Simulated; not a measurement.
# Simulated STM of Ag(110)-(2x1)-S added row

What would an STM show on Ag(110)-(2x1)-S added row at several biases?

Program: an electronic-structure code. Level of theory: plane-wave DFT, PBE, built-in PAW, in the first sound run; inputs show where later runs differ. Results are calculated unless marked as measured.

### Step 1. The starting structure

The cell holds 10 atoms: 9 Ag and 1 S. Cell: a = 4.090 Å, b = 5.784 Å, c = 23.684 Å, α = 90.0°, β = 90.0°, γ = 90.0°. Vacuum lies along c.

### Step 2. Relaxing the slab

The structure is relaxed first, because levels and dipoles at a surface follow the positions of the outer atoms.

Input file input.yaml:

```yaml
crystal:
  lattice:
    - [4.09, 0.0, 0.0]
    - [0.0, 5.7841334701, 0.0]
    - [0.0, 0.0, 23.6841334701]
  atoms:
    - { symbol: Ag, position: [0.0, 0.0, 0.3588900565] }
    - { symbol: Ag, position: [0.0, 0.5, 0.3588900565] }
    - { symbol: Ag, position: [0.5, 0.25, 0.4199449974] }
    - { symbol: Ag, position: [0.5, 0.75, 0.4199449974] }
    - { symbol: Ag, position: [0.0, 0.0, 0.4809999382] }
    - { symbol: Ag, position: [0.0, 0.5, 0.4809999382] }
    - { symbol: Ag, position: [0.5, 0.25, 0.542054879] }
    - { symbol: Ag, position: [0.5, 0.75, 0.542054879] }
    - { symbol: Ag, position: [0.0, 0.0, 0.6031098198] }
    - { symbol: S, position: [0.5, 0.0, 0.6411099435] }
kpoints:
  mp_grid: { grid: [7, 5, 1] }
hamiltonian:
  xc: pbe
scf:
  occupations: { method: fermi_dirac, width: 0.1 }
  convergence: { dr2_threshold: 1.0e-08 }
efield:
  axis: 3
  dipole_correction: true
  ramp_position: 0.97
  ramp_width: 0.06
relax:
  f_tol: 0.015
  max_steps: 90
  constraints: [{ sites: [0, 1, 2, 3] }]
output:
  write_potential: true
  write_density: true
  volumetric_format: npy
```

Command:

```console
$ dft run input.yaml --threads 4 --pin off --max-ram 6144MiB --backend cpu --events-out ev --progress --plain --runs-dir out
```

Numbers of over 12 decimals in the logs are rounded to 6 here.

What it wrote:

```text
Engine: dft, aarch64-unknown-linux-gnu
Pseudopotentials: kind: paw
Pseudopotential: Ag, paw, valence charge 19, recommended cutoff 420 eV (normal), Ag.paw
Pseudopotential: S, paw, valence charge 6, recommended cutoff 420 eV (normal), S.paw
Functional definition: PBE
  parameter kappa = 0.804
  parameter beta = 0.066725
  exchange = pbe_x(kappa = kappa, mu = beta*pi^2/3)
  correlation = pbe_c(beta = beta)
Crystal: 10 atoms, lattice volume = 560.298 Å³
Basis set: ecut = 420 eV, 10945 PW (Γ), exchange–correlation on 60×80×320 points (8 copies of the dense FFT grid, shifted against one another)
Bands: 107, of which v1, the nominal top of the filled ones, is band 89 counted from 1 (88 counted from 0)
Symmetry: 4 space group operations
Space group: Pmm2 (ITA 25), of the structure as read, at distance tolerance 8.2e-5 Å
k-points: 12 of 35
Non-local potential: Ag, projectors of the file, l = 0: 3, l = 1: 2, l = 2: 2, l = 3: 1
Non-local potential: S, projectors of the file, l = 0: 2, l = 1: 2, l = 2: 2
PAW form: soft (Blöchl's): semilocal exchange-correlation on the pseudo side does not see the compensation charge
PAW one-centre angular grid: Ag, 590 points (default); XC on 64 Gauss nodes
PAW one-centre angular grid: S, 110 points (default); XC on 64 Gauss nodes
Initial density: superposition of atomic densities (neutral atoms: chi_scale 0, normalization atom), corrected by the library's trained network
Initial wavefunctions: pseudopotential atomic-orbital guess
Functional: x = pbe(κ = 0.804, μ = 0.219515), c = pbe(β = 0.066725)
SCF iter   1: F=—  HF=-69214.662112 eV  |F-HF|=—  |Δ(HF+E_count)|=         —  Δρ=2.05e-3  dr2=8.47e-2  ethr=1.77e-3  p=-0.209 e·Å  D=-6.74e-2 V/Å  ΔV_dip=1.60 eV  dr2_dipole=6.87e-3  V_vac-E_F(+/−)=5.65/4.05 eV  ⟨swp⟩=7.9  Hψ=5499  notcnv=0  defer=46
efield: sawtooth ramp at fractional position 0.9700 (set: `efield.ramp_position`, or a place that a band, a saddle search or an elastic batch's reference lends), width 0.0600; the density the first Hamiltonian is built on has a dipole p = -0.209 e·Å; the dipole correction subtracts the counter field D = -6.74e-2 V/Å, which shifts the + side's vacuum level by +1.60 eV against the − side's; the planar-averaged density in the ramp window peaks in size at 4.8e-6 e/Å³
preconditioner: auto → LDOS  [metal: Δε(μ)=0.033 eV  Ē_g=8.947 eV  σ=0.100 eV  W_gap=0.08  n_scr=118 (ndim 8)  ℏωp=16.1 eV  f_vac=0.635  D(μ)=3.70/eV (n_scr^D=10)  β→1.0]
SCF iter   2: F=—  HF=-69214.675490 eV  |F-HF|=—  |Δ(HF+E_count)|=   1.34e-2  Δρ=1.80e-3  dr2=1.95e-2  ethr=4.78e-5  p=-0.205 e·Å  D=-6.61e-2 V/Å  ΔV_dip=1.57 eV  dr2_dipole=1.95e-4  V_vac-E_F(+/−)=5.72/4.16 eV  ⟨swp⟩=2.7  Hψ=2972  notcnv=0  defer=94
SCF iter   3: F=—  HF=-69214.671463 eV  |F-HF|=—  |Δ(HF+E_count)|=   4.03e-3  Δρ=6.55e-4  dr2=2.19e-3  ethr=1.10e-5  p=-0.206 e·Å  D=-6.65e-2 V/Å  ΔV_dip=1.57 eV  dr2_dipole=2.57e-6  V_vac-E_F(+/−)=5.72/4.15 eV  ⟨swp⟩=2.0  Hψ=2295  notcnv=0  defer=94
SCF iter   4: F=—  HF=-69214.670963 eV  |F-HF|=—  |Δ(HF+E_count)|=   5.00e-4  Δρ=9.51e-5  dr2=7.92e-5  ethr=1.24e-6  p=-0.205 e·Å  D=-6.63e-2 V/Å  ΔV_dip=1.57 eV  dr2_dipole=6.51e-6  V_vac-E_F(+/−)=5.72/4.15 eV  ⟨swp⟩=2.4  Hψ=2165  notcnv=0  defer=94
SCF iter   5: F=—  HF=-69214.671106 eV  |F-HF|=—  |Δ(HF+E_count)|=   1.43e-4  Δρ=3.90e-5  dr2=1.25e-5  ethr=4.47e-8  p=-0.204 e·Å  D=-6.60e-2 V/Å  ΔV_dip=1.56 eV  dr2_dipole=2.17e-6  V_vac-E_F(+/−)=5.72/4.16 eV  ⟨swp⟩=2.0  Hψ=2208  notcnv=0  defer=94
SCF iter   6: F=—  HF=-69214.671183 eV  |F-HF|=—  |Δ(HF+E_count)|=   7.69e-5  Δρ=1.03e-5  dr2=1.95e-6  ethr=7.06e-9  p=-0.204 e·Å  D=-6.60e-2 V/Å  ΔV_dip=1.56 eV  dr2_dipole=6.48e-7  V_vac-E_F(+/−)=5.72/4.16 eV  ⟨swp⟩=2.0  Hψ=1905  notcnv=0  defer=93
SCF iter   7: F=—  HF=-69214.671184 eV  |F-HF|=—  |Δ(HF+E_count)|=   7.76e-7  Δρ=5.64e-6  dr2=2.74e-7  ethr=1.10e-9  p=-0.204 e·Å  D=-6.59e-2 V/Å  ΔV_dip=1.56 eV  dr2_dipole=2.91e-8  V_vac-E_F(+/−)=5.72/4.16 eV  ⟨swp⟩=2.0  Hψ=1808  notcnv=0  defer=93
SCF iter   8: F=—  HF=-69214.671184 eV  |F-HF|=—  |Δ(HF+E_count)|=   1.49e-8  Δρ=1.16e-6  dr2=1.31e-8  ethr=1.55e-10  p=-0.204 e·Å  D=-6.59e-2 V/Å  ΔV_dip=1.56 eV  dr2_dipole=1.03e-9  V_vac-E_F(+/−)=5.72/4.16 eV  ⟨swp⟩=2.0  Hψ=1816  notcnv=0  defer=93
SCF iter   9: F=-69214.671184 eV  HF=-69214.671184 eV  |F-HF|=8.18e-9  |Δ(HF+E_count)|=   5.25e-8  Δρ=5.43e-7  dr2=2.64e-9  ethr=5.65e-12  p=-0.204 e·Å  D=-6.59e-2 V/Å  ΔV_dip=1.56 eV  dr2_dipole=1.25e-10  V_vac-E_F(+/−)=5.72/4.16 eV  ⟨swp⟩=9.0  Hψ=7718  notcnv=0
SCF 1 converged in 9 iterations: F = -69214.671184 eV  dr2 = 2.64e-9
  greatest PAW one-centre occupation: 1.000 electrons in one spin orbital (limit 2), on the Ag atom at site 8 (counted from 0), in its partial waves of l = 0
relax step   1: F+E_penalty+E_count = -69214.67118407 eV  Δ(F+E_penalty+E_count) = +0.000e0 eV  max|allowed force component| = 4.670e-1 eV/Å  Δτ_max = 0.0000 Å  (9 SCF iters, accepted)
Initial density: handed on by an earlier stage of this run
Initial wavefunctions: those handed on with the density
iter 1 solved again at ethr=2.46e-5 eV; its pass at ethr=3.10e-3 eV (dr2=4.35e-2 eV) is discarded
SCF iter   1: F=—  HF=-69214.727625 eV  |F-HF|=—  |Δ(HF+E_count)|=         —  Δρ=2.57e-3  dr2=3.67e-2  ethr=2.46e-5  p=-0.204 e·Å  D=-6.59e-2 V/Å  ΔV_dip=1.56 eV  dr2_dipole=6.38e-4  V_vac-E_F(+/−)=5.72/4.16 eV  ⟨swp⟩=2.0  Hψ=5061  notcnv=0  defer=90
efield: sawtooth ramp at fractional position 0.9700 (set: `efield.ramp_position`, or a place that a band, a saddle search or an elastic batch's reference lends), width 0.0600; the density the first Hamiltonian is built on has a dipole p = -0.204 e·Å; the dipole correction subtracts the counter field D = -6.59e-2 V/Å, which shifts the + side's vacuum level by +1.56 eV against the − side's; the planar-averaged density in the ramp window peaks in size at 5.2e-7 e/Å³
preconditioner: auto → LDOS  [metal: Δε(μ)=0.071 eV  Ē_g=8.909 eV  σ=0.100 eV  W_gap=0.17  n_scr=118 (ndim 8)  ℏωp=16.1 eV  f_vac=0.631  D(μ)=4.05/eV (n_scr^D=14)  β→1.0]
SCF iter   2: F=—  HF=-69214.726948 eV  |F-HF|=—  |Δ(HF+E_count)|=   6.78e-4  Δρ=1.92e-3  dr2=3.83e-2  ethr=2.07e-5  p=-0.206 e·Å  D=-6.65e-2 V/Å  ΔV_dip=1.58 eV  dr2_dipole=2.48e-3  V_vac-E_F(+/−)=5.73/4.15 eV  ⟨swp⟩=2.2  Hψ=2178  notcnv=0  defer=90
SCF iter   3: F=—  HF=-69214.717888 eV  |F-HF|=—  |Δ(HF+E_count)|=   9.06e-3  Δρ=3.40e-4  dr2=1.07e-3  ethr=2.07e-5  p=-0.204 e·Å  D=-6.59e-2 V/Å  ΔV_dip=1.56 eV  dr2_dipole=2.13e-4  V_vac-E_F(+/−)=5.71/4.15 eV  ⟨swp⟩=2.0  Hψ=1921  notcnv=0  defer=90
[...]
SCF iter   4: F=—  HF=-69214.732591 eV  |F-HF|=—  |Δ(HF+E_count)|=   2.27e-5  Δρ=5.13e-5  dr2=3.09e-5  ethr=8.77e-8  p=-0.215 e·Å  D=-6.96e-2 V/Å  ΔV_dip=1.65 eV  dr2_dipole=3.87e-7  V_vac-E_F(+/−)=5.79/4.14 eV  ⟨swp⟩=3.0  Hψ=2695  notcnv=0  defer=98
SCF iter   5: F=—  HF=-69214.732729 eV  |F-HF|=—  |Δ(HF+E_count)|=   1.39e-4  Δρ=1.38e-5  dr2=2.34e-6  ethr=1.75e-8  p=-0.215 e·Å  D=-6.96e-2 V/Å  ΔV_dip=1.65 eV  dr2_dipole=1.29e-8  V_vac-E_F(+/−)=5.79/4.14 eV  ⟨swp⟩=2.1  Hψ=1811  notcnv=0  defer=98
SCF iter   6: F=—  HF=-69214.732755 eV  |F-HF|=—  |Δ(HF+E_count)|=   2.54e-5  Δρ=5.53e-6  dr2=2.13e-7  ethr=1.32e-9  p=-0.215 e·Å  D=-6.96e-2 V/Å  ΔV_dip=1.65 eV  dr2_dipole=1.32e-9  V_vac-E_F(+/−)=5.79/4.14 eV  ⟨swp⟩=2.0  Hψ=1877  notcnv=0  defer=98
SCF iter   7: F=—  HF=-69214.732755 eV  |F-HF|=—  |Δ(HF+E_count)|=   1.35e-7  Δρ=1.74e-6  dr2=2.39e-8  ethr=1.20e-10  p=-0.216 e·Å  D=-6.96e-2 V/Å  ΔV_dip=1.65 eV  dr2_dipole=1.05e-9  V_vac-E_F(+/−)=5.79/4.14 eV  ⟨swp⟩=2.0  Hψ=2193  notcnv=0  defer=98
SCF iter   8: F=-69214.732755 eV  HF=-69214.732755 eV  |F-HF|=1.22e-8  |Δ(HF+E_count)|=   1.62e-8  Δρ=5.01e-7  dr2=1.88e-9  ethr=5.65e-12  p=-0.216 e·Å  D=-6.96e-2 V/Å  ΔV_dip=1.65 eV  dr2_dipole=1.98e-10  V_vac-E_F(+/−)=5.79/4.14 eV  ⟨swp⟩=8.9  Hψ=7909  notcnv=0
SCF 3 converged in 8 iterations: F = -69214.732755 eV  dr2 = 1.88e-9
relax step   3: F+E_penalty+E_count = -69214.73275491 eV  Δ(F+E_penalty+E_count) = -1.468e-2 eV  max|allowed force component| = 5.277e-2 eV/Å  Δτ_max = 0.0563 Å  (8 SCF iters, accepted)
SCF iter   1: F=—  HF=-69214.733352 eV  |F-HF|=—  |Δ(HF+E_count)|=         —  Δρ=3.45e-4  dr2=6.01e-4  ethr=6.99e-6  p=-0.216 e·Å  D=-6.96e-2 V/Å  ΔV_dip=1.65 eV  dr2_dipole=4.91e-5  V_vac-E_F(+/−)=5.79/4.14 eV  ⟨swp⟩=3.2  Hψ=2405  notcnv=0  defer=98
efield: sawtooth ramp at fractional position 0.9700 (set: `efield.ramp_position`, or a place that a band, a saddle search or an elastic batch's reference lends), width 0.0600; the density the first Hamiltonian is built on has a dipole p = -0.216 e·Å; the dipole correction subtracts the counter field D = -6.96e-2 V/Å, which shifts the + side's vacuum level by +1.65 eV against the − side's; the planar-averaged density in the ramp window peaks in size at 5.7e-7 e/Å³
preconditioner: auto → LDOS  [metal: Δε(μ)=0.016 eV  Ē_g=8.938 eV  σ=0.100 eV  W_gap=0.04  n_scr=118 (ndim 8)  ℏωp=16.1 eV  f_vac=0.632  D(μ)=4.14/eV (n_scr^D=14)  β→1.0]
SCF iter   2: F=—  HF=-69214.733282 eV  |F-HF|=—  |Δ(HF+E_count)|=   6.96e-5  Δρ=2.32e-4  dr2=4.92e-4  ethr=3.40e-7  p=-0.217 e·Å  D=-7.01e-2 V/Å  ΔV_dip=1.66 eV  dr2_dipole=6.29e-5  V_vac-E_F(+/−)=5.79/4.13 eV  ⟨swp⟩=3.0  Hψ=2964  notcnv=0  defer=98
SCF iter   3: F=—  HF=-69214.733185 eV  |F-HF|=—  |Δ(HF+E_count)|=   9.77e-5  Δρ=2.77e-5  dr2=7.57e-6  ethr=2.78e-7  p=-0.217 e·Å  D=-6.99e-2 V/Å  ΔV_dip=1.66 eV  dr2_dipole=7.45e-7  V_vac-E_F(+/−)=5.79/4.13 eV  ⟨swp⟩=2.1  Hψ=2077  notcnv=0  defer=98
SCF iter   4: F=—  HF=-69214.733374 eV  |F-HF|=—  |Δ(HF+E_count)|=   1.90e-4  Δρ=1.51e-5  dr2=2.36e-6  ethr=4.28e-9  p=-0.217 e·Å  D=-7.00e-2 V/Å  ΔV_dip=1.66 eV  dr2_dipole=1.08e-7  V_vac-E_F(+/−)=5.79/4.13 eV  ⟨swp⟩=2.7  Hψ=1965  notcnv=0  defer=98
SCF iter   5: F=—  HF=-69214.733374 eV  |F-HF|=—  |Δ(HF+E_count)|=   3.05e-7  Δρ=5.09e-6  dr2=2.15e-7  ethr=1.33e-9  p=-0.217 e·Å  D=-7.00e-2 V/Å  ΔV_dip=1.66 eV  dr2_dipole=5.75e-9  V_vac-E_F(+/−)=5.79/4.13 eV  ⟨swp⟩=2.2  Hψ=1831  notcnv=0  defer=98
SCF iter   6: F=-69214.733374 eV  HF=-69214.733374 eV  |F-HF|=2.46e-8  |Δ(HF+E_count)|=   4.34e-8  Δρ=1.27e-6  dr2=9.34e-9  ethr=5.65e-12  p=-0.217 e·Å  D=-7.00e-2 V/Å  ΔV_dip=1.66 eV  dr2_dipole=2.83e-11  V_vac-E_F(+/−)=5.79/4.13 eV  ⟨swp⟩=7.7  Hψ=9298  notcnv=0
SCF 4 converged in 6 iterations: F = -69214.733374 eV  dr2 = 9.34e-9
relax step   4: F+E_penalty+E_count = -69214.73337407 eV  Δ(F+E_penalty+E_count) = -6.192e-4 eV  max|allowed force component| = 1.273e-2 eV/Å  Δτ_max = 0.0164 Å  (6 SCF iters, accepted)
NSCF: frozen V_eff on 12 k-points
the band table was solved once a step of the walk had ended and its energy, with any forces and stress, was formed, with the checks that follow a solve (7288 applications of the Hamiltonian). They found nothing against the state; the energy, forces and stress were not computed again (output.eigenvalues in the input reference)
WARN: The output density's exchange-correlation potential varies sharply where the density is thin. Do not read a vacuum level from v_tot or v_xc, or from such a field of the output density. On a cell that repeats whose density bears no net charge and no dipole along the vacuum's axis use v_es (v_loc + v_h of the components); under efield.dipole_correction with no amplitude use v_es + v_field, which holds any externa [...]
SCF converged after 6 iterations
Free energy (F): -69214.733374 eV
Harris-Foulkes:  -69214.733374 eV  (|F-HF|=2.46e-8)
Internal energy: -69214.603680 eV  (E = F + TS)
E sigma→0 (E₀):  -69214.668527 eV
Entropy (-TS):   -0.129694 eV (-12.969 meV/atom)
Fermi energy:    1.519098 eV
Dipole field:    D = -0.069955 V/Å  (p = -0.216610 e·Å, saw-weighted, corrected)
Work function:   Φ+ = 5.7905 eV   Φ− = 4.1337 eV
Levels:          The Fermi level and band energies are counted from a zero that moves with the ramp; work functions are not
--- Per-component energies (eV) ---
  E_band       = -4803.855040
  E_kinetic    = 4850.904924
  E_local      = -254724.111074  (includes V_loc(G=0)·N_el)
  E_nonlocal   = 751.481539
  E_hartree    = 125116.870207
  E_xc         = -1756.192466
  E_vxc        = -2194.726535  (∫ρ·V_xc dr)
  E_paw        = -35721.366827  (= ΣΔE_a)
  E_vpaw       = -3713.668122  (= ΣTr[D̂ρ^β])
  E_aug_tail   = 0.002887  (compensation charges beyond the density's cutoff)
  E_efield     = 0.007576  (sawtooth field / dipole correction)
  E_vefield    = -7.455015  (∫n·V_field dr)
  E_ewald      = 92267.799554
  E_smearing   = -0.129694  (= −TS)
  E_closure    = 0.000000  (closes the sum)
  Σ components = -69214.733374   (vs F -69214.733374, Δ=0.00e0)
--- Forces (eV/Å), atoms counted from 1 ---
  atom   1  Ag     0.00000000     0.00000000     0.07820152
  atom   2  Ag     0.00000000     0.00000000     0.09567117
  atom   3  Ag     0.00000000     0.10153244    -0.08556499
  atom   4  Ag     0.00000000    -0.10153244    -0.08556499
  atom   5  Ag     0.00000000     0.00000000    -0.00673423
  atom   6  Ag     0.00000000     0.00000000     0.00189415
  atom   7  Ag     0.00000000     0.01273297    -0.00595167
  atom   8  Ag     0.00000000    -0.01273297    -0.00595167
  atom   9  Ag     0.00000000     0.00000000     0.00814540
  atom  10  S      0.00000000     0.00000000     0.00585527
  max |Σ_I F_I| component: 5.16e-8 eV/Å
--- Band table (eV; the first three rows and the last of 12) ---
  k-point 0: bands = [... 85 lower, 0.2658, 1.3058, 1.4585, 1.5294, 2.0861, 2.9462, 3.0988, 4.3051, ... 14 higher]
  k-point 1: bands = [... 85 lower, -0.1337, 0.3375, 1.3785, 1.4482, 2.3687, 3.7548, 3.8537, 4.5119, ... 14 higher]
  k-point 2: bands = [... 85 lower, -0.9571, 0.2320, 1.0941, 1.4752, 2.6100, 3.3006, 4.9659, 5.5961, ... 14 higher]
  k-point 11: bands = [... 85 lower, 0.1020, 0.6362, 0.8235, 1.3278, 1.5457, 2.1569, 2.7259, 3.5753, ... 14 higher]
--- Relaxed structure (4 steps of the walk, 4 accepted, 0 SCFs on fresh bases) ---
  F+E_penalty+E_count = -69214.73337407 eV   max|allowed force component| = 1.273e-2 eV/Å
  atoms:
    - { symbol: Ag, position: [0.0, 0.0, 0.358890] }
    - { symbol: Ag, position: [0.0, 0.500000, 0.358890] }
    - { symbol: Ag, position: [0.500000, 0.250000, 0.419945] }
    - { symbol: Ag, position: [0.500000, 0.750000, 0.419945] }
    - { symbol: Ag, position: [0.0, 0.0, 0.480908] }
    - { symbol: Ag, position: [0.0, 0.500000, 0.485004] }
    - { symbol: Ag, position: [0.500000, 0.254468, 0.546201] }
    - { symbol: Ag, position: [0.500000, 0.745532, 0.546201] }
    - { symbol: Ag, position: [0.0, 0.0, 0.601012] }
    - { symbol: S, position: [0.500000, 0.0, 0.644729] }
```

Run time: 65 s. Hardware: 4 threads of Arm Neoverse V2, shared host; peak memory 1.6 GiB.

This run has no spin polarisation although its electron count is odd.

Step by step:

```
step  energy less that of the first step (eV)  largest force component (eV/Å)
   1                                   0.0000                          0.4670
   2                                  -0.0469                          0.3288
   3                                  -0.0616                          0.0528
   4                                  -0.0622                          0.0127
```

The run keeps the 4 symmetry operations that it works with, so distortions that break them were not tested.

The atoms that moved most (Å):

```
atom     dx      dy      dz  length
 Ag8  0.000  -0.026   0.098   0.102
 Ag7  0.000   0.026   0.098   0.102
 Ag6  0.000   0.000   0.095   0.095
 S10  0.000   0.000   0.086   0.086
 Ag9  0.000   0.000  -0.050   0.050
```

Numbers from this step:

```
energy at zero smearing        : -69214.6685 eV
work function, upper face      : 5.791 eV
work function, lower face      : 4.134 eV
dipole along the normal        : -0.2166 e·Å
step between the vacuum levels : 1.657 eV
```

The relaxation took 4 steps and lowered the energy by 0.062 eV; the largest force on the free atoms ends at 0.013 eV/Å.

The work function of the upper face is 5.79 eV.

(Part 1 of 3 ends here.)

[Logs are printed without paths, hosts, clocks, repeated set-up lines and the standing remarks that a program may print on its own settings, such as how far it seeks lower states.]

[Hosts, paths, dates, database ids (printed as entryN), source tags and the programs' standing remarks are cut or masked in the printed files.]
